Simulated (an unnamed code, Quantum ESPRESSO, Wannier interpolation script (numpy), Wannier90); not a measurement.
# honeycomb Sb sheet capped with H on both sides: spin Hall conductivity from Wannier functions

Aim: the intrinsic spin Hall conductivity of honeycomb Sb sheet capped with H on both sides and its change with filling.

Program: the unnamed code. Level of theory: PBE, plane waves, spinors with spin–orbit coupling; Wannier interpolation. Results are calculated unless marked as measured.

Most raw output is cut from this account.

## (1) The starting structure

The cell holds 4 atoms: 2 Sb and 2 H. Cell: a = 5.097 Å, b = 5.097 Å, c = 16.550 Å, α = 90.0°, β = 90.0°, γ = 120.0°. own sheet built from covalent radii, 13 A of vacuum; start for a relaxation. Vacuum lies along c.

 

## (2) Coarse relaxation

The built sheet is only a guess, so atoms and in-plane cell are relaxed first, cheaply: no spin–orbit coupling and a coarse mesh. The height of the cell is held.

input.yaml reads:

```yaml
crystal:
  lattice:
    - [5.096572, 0.0, 0.0]
    - [-2.548286, 4.413761, 0.0]
    - [0.0, 0.0, 16.55]
  atoms:
    - { symbol: Sb, position: [0.33333333, 0.66666667, 0.50453172] }
    - { symbol: Sb, position: [0.66666667, 0.33333333, 0.49546828] }
    - { symbol: H, position: [0.33333333, 0.66666667, 0.60725076] }
    - { symbol: H, position: [0.66666667, 0.33333333, 0.39274924] }
kpoints:
  mp_grid: { grid: [4, 4, 1] }
scf:
  occupations: { method: fermi_dirac, width: 0.05 }
  max_iter: 100
hamiltonian:
  xc: pbe
relax:
  adjacent_minimum: "off"
  f_tol: 0.05
  max_steps: 40
  cell: { fix: [c, alpha, beta] }
```

Run with:

```
$ dft run input.yaml --threads 4 --pin off --max-ram 10240MiB --backend cpu --events-out ev --progress --plain --runs-dir out
```

Wall time 2 s (4 threads of Intel Xeon 6975P-C (Granite Rapids), shared host); peak memory 0.61 GiB; 6.4 s of CPU time.

The steps of the relaxation:

```csv
step,energy less that of the first step (eV),largest force component (eV/Å),pressure (GPa),volume (Å³)
1,0.0000,0.8460,0.86,372.29
2,-0.1112,0.6444,0.09,387.30
3,-0.1566,0.1153,0.07,394.81
4,-0.1601,0.0117,0.02,399.77
5*,-0.1632,0.0107,0.02,399.77
```

Relaxation steps marked * repeat the geometry before them on a plane-wave basis chosen anew for their cell, so energy and pressure can jump there.

The run keeps the 12 symmetry operations that it works with, so distortions that break them were not tested.

```
cell as run  before  after  change
      a (Å)   5.097  5.281  +3.6 %
      b (Å)   5.097  5.281  +3.6 %
```

The atoms that moved most (Å, along periodic axes as changes of fractional coordinates times the final cell, across vacuum about the mean position):

```csv
atom,dx,dy,dz,length
Sb2,0.000,0.000,0.116,0.116
Sb1,0.000,0.000,-0.116,0.116
H3,0.000,0.000,-0.092,0.092
H4,0.000,0.000,0.092,0.092
```

Final coordinates:

```cif
data_structure
_symmetry_space_group_name_H-M 'P 1'
_symmetry_Int_Tables_number 1
_cell_length_a 5.2813
_cell_length_b 5.2813
_cell_length_c 16.5500
_cell_angle_alpha 90.000
_cell_angle_beta 90.000
_cell_angle_gamma 120.000
_cell_volume 399.77
loop_
_atom_site_label
_atom_site_type_symbol
_atom_site_fract_x
_atom_site_fract_y
_atom_site_fract_z
_atom_site_occupancy
Sb1 Sb 0.33333 0.66667 0.49752 1
Sb2 Sb 0.66667 0.33333 0.50248 1
H3 H 0.33333 0.66667 0.60169 1
H4 H 0.66667 0.33333 0.39831 1
```

## (3) Relaxation

A finer mesh and a tighter force limit carry the relaxation on; a new start also renews the basis for the changed cell.

input.yaml reads:

```yaml
crystal:
  lattice:
    - [5.2813260758, 0.0, 0.0]
    - [-2.6406630379, 4.5737625473, 0.0]
    - [0.0, 0.0, 16.55]
  atoms:
    - { symbol: Sb, position: [0.3333333333, 0.6666666667, 0.4975165676] }
    - { symbol: Sb, position: [0.6666666667, 0.3333333333, 0.5024834324] }
    - { symbol: H, position: [0.3333333333, 0.6666666667, 0.6016899531] }
    - { symbol: H, position: [0.6666666667, 0.3333333333, 0.3983100469] }
kpoints:
  mp_grid: { grid: [5, 5, 1] }
scf:
  occupations: { method: fermi_dirac, width: 0.05 }
  max_iter: 100
hamiltonian:
  xc: pbe
relax:
  adjacent_minimum: "off"
  f_tol: 0.01
  max_steps: 60
  cell: { fix: [c, alpha, beta] }
```

Run time: 1.1 s. Hardware: 4 threads; peak memory 0.66 GiB; 3.3 s of CPU time.

Little changed from the start: no atom moved by 0.005 Å and no cell edge by 0.1 %.

## (4) Self-consistent run

Without spin–orbit coupling the spin Hall conductivity of a non-magnetic crystal vanishes, so the run uses two-component states. It also sets the energy scale for the windows of the Wannier step. A path through the zone is solved too, as a test for the model.

input.yaml, the sections that differ from step 3:

```yaml
kpoints:
  mp_grid: { grid: [5, 5, 1] }
  band_path:
    path:
      - [0.0, 0.0, 0.0]
      - [0.5, 0.0, 0.0]
      - [0.3333333333, 0.3333333333, 0.0]
      - [0.0, 0.0, 0.0]
    npoints: 15
scf:
  occupations: { method: fermi_dirac, width: 0.05 }
  n_extra_bands: 10
  max_iter: 120
magnetization:
  noncollinear: true
  spin_orbit: true
output:
  write_bands: true
  eigenvalues: true
checkpoint:
  write: ck
# crystal, hamiltonian: as in step 3
# relax: removed
```

Elapsed: 12 s, on 4 threads; peak memory 1.5 GiB.

This step gave:

```yaml
fermi_energy: -1.614 eV
gap_the_smaller_of_mesh_and_path: 0.424 eV
```

The run, held to time reversal, converged; its Fermi energy lies at -1.61 eV on this program's zero.

## (5) Topological invariants

The run restarts from the converged density, follows the filled states over planes of the zone, and reads parities where the symmetry of the state allows it.

input.yaml, the sections that differ from step 4:

```yaml
kpoints:
  mp_grid: { grid: [5, 5, 1] }
checkpoint:
  read: ck
output:
  topological_invariants: true
# crystal, scf, hamiltonian, magnetization: as in step 4
```

Run time: 8.7 s. Hardware: 4 threads; peak memory 1.3 GiB; 31 s of CPU time.

Planes of the zone:

```
normal   place  result
    b3  centre   ν = 1
```

Odd-parity filled bands at the time-reversal-invariant points:

| k | odd bands |
| --- | --- |
| (0.0, 0.0, 0.0) | 14 |
| (0.0, 0.5, 0.0) | 16 |
| (0.5, 0.0, 0.0) | 16 |
| (0.5, 0.5, 0.0) | 16 |

The Z₂ index is 1: the filled bands are those of a quantum spin Hall system, with protected edge states across the direct gap.

## (6) Overlaps and projections

The dense sums are done on a tight-binding model made from this coarse mesh. The frozen window covers the Fermi energy, where the model has to be best; the outer window reaches high to give the trial orbitals states to project on.

Trial orbitals: Sb 5s, Sb 5p and H 1s (20 spinor functions). The windows are counted from -1.34 eV, midway between the highest filled and the lowest empty state of the run before: outer to 10.0 eV above it, frozen to 2.7 eV.

Changes to input.yaml since step 5:

```diff
@@ -24,2 +24,17 @@
 output:
-  topological_invariants: true
+  wannier:
+    kmesh: [3, 3, 1]
+    projections:
+      - { species: Sb, l: s, shell: 5 }
+      - { species: Sb, l: p, shell: 5 }
+      - { species: H, l: s, shell: 1 }
+    seedname: w
+    disentanglement:
+      window: [-13.11, 8.66]
+      frozen_window: [-13.11, 1.39]
+      conv_tol: 1.0e-07
+      mix: 0.5
+    minimise: true
+    conv_tol: 1.0e-05
+    max_iter: 1500
+    write_tb: true
```

Run time: 25 s. Hardware: 4 threads; peak memory 2.2 GiB.

Read from the output:

* gauge-invariant spread: 36.84 Å²
* total spread: 42.48 Å²
* line searches of the spread: 33
* subspace iterations: 43
* mean miss of frozen states between mesh points: 0.02788 eV

The run warns that some states missed the solver's threshold; the test on the path below shows whether that reached the model.

## (7) Sums over the zone

Now the model is summed over the zone. Several meshes show the convergence; the finer ones use the symmetry of the state to skip equivalent points.

A script picks the subspace from the projections, lowers the spread by a short descent, and takes spin and orbital operators from the orthonormalised projections. Pairs of states closer than 0.02 eV are damped in the spin and orbital sums (the key broadening serves the optics alone). Meshes are rounded to multiples of the Wannier mesh, and the results are averaged over the point group, which imposes its zeros and equalities. The tops of the windows are set anew from the energies on the Wannier mesh. The cell holds 16.6 Å along the normal, vacuum included. Logs give S/cm of that cell; tables and results give the sheet's conductance, and components with a current or field along the normal have no meaning.

berry.in reads:

```
seed = w
model = projections
fermi_energy = -1.34175
temperature = 100
threads = 4
meshes = 36 36 1  75 75 1  114 114 1
reduce_mesh = true
outer_window = -13.11 8.58
frozen_window = -13.11 1.76
subspace_iterations = 15
spread_steps = 150
start = atomic
broadening = 0.2
bands_file = bands.tsv
path = 0 0 0  0.5 0 0  0.33333333 0.33333333 0  0 0 0
check_window = 1.71
```

Run with:

```
$ python berry.py berry.in
```

It took 1.2 s on 4 threads; peak memory 0.1 GiB.

The model misses the run's bands near the Fermi energy by more than 50 meV r.m.s. or 400 meV, so its sums are not taken as properties.

Numbers from this step:

| Quantity | Value |
| --- | --- |
| least singular value of the projections | 0.4409 |
| miss along the path near the Fermi energy, r.m.s. | 0.07278 eV |
| miss along the path near the Fermi energy, largest | 0.1964 eV |

## (8) A changed input

This run tests a mistake that is easy to make.

berry.in reads:

```
seed = w
model = projections
fermi_energy = -1.34175
temperature = 100
threads = 4
meshes = 36 36 1  75 75 1
reduce_mesh = true
outer_window = -13.11 8.58
subspace_iterations = 15
spread_steps = 150
start = atomic
broadening = 0.2
frozen_window = -13.11 3.03
bands_file = bands.tsv
path = 0 0 0  0.5 0 0  0.33333333 0.33333333 0  0 0 0
check_window = 1.71
```

Run with:

```
$ python berry.py berry.in
```

Elapsed: 0.35 s, on 4 threads; peak memory 0.1 GiB.

The run ended with an error.

The program's message: “Error: more frozen states than functions at some k-point”

The change that led to it: frozen_window = "-13.11 3.03".

Every frozen state needs a function of its own, and at some k-point this window holds more states than there are functions. The top of the frozen window has to come down.

## (9) Another try

Changes to input.yaml since step 6:

```diff
@@ -25,3 +25,3 @@
   wannier:
-    kmesh: [3, 3, 1]
+    kmesh: [2, 2, 1]
     projections:
@@ -33,5 +33,5 @@
       window: [-13.11, 8.66]
-      frozen_window: [-13.11, 1.39]
+      frozen_window: [-13.11, 1.76]
       conv_tol: 1.0e-07
-      mix: 0.5
+      mix: 1.0
     minimise: true
```

Run with:

```
$ dft run input.yaml --threads 4 --pin off --max-ram 10240MiB --backend cpu --events-out ev --progress --plain --runs-dir out
```

The job ended after 12 s (4 threads; peak memory 1.5 GiB).

The run finished. A setting was moved off its sound value on purpose, so it serves as a test and not as the result.

The fault put into the input: a mesh of two points an axis.

Two points an axis resolve hoppings to the nearest cells alone, so the interpolation fails between the points. The mesh has to be finer.

## (10) Summary of results

```json
{
 "Hall conductivities": "none obtained"
}
```

What this shows: No Hall value is taken from this chain: the model missed its limits, as told above.

[Logs and program files are shortened in this print: banners, set-up blocks, solver, clock and traceback lines can be left out without a mark of their own.]

[Logs are printed without paths, hosts, clocks, repeated set-up lines and the standing remarks that a program may print on its own settings, such as how far it seeks lower states.]

[Hosts, paths, dates, database ids (printed as entryN), source tags and the programs' standing remarks are cut or masked in the printed files.]

[Where a cell is said to come from a database of computed structures, the database is the Materials Project.]

[Lattice constants of own cells that a recipe calls measured were typed without a cited source.]

[This study's Quantum ESPRESSO runs used version 7.5.]
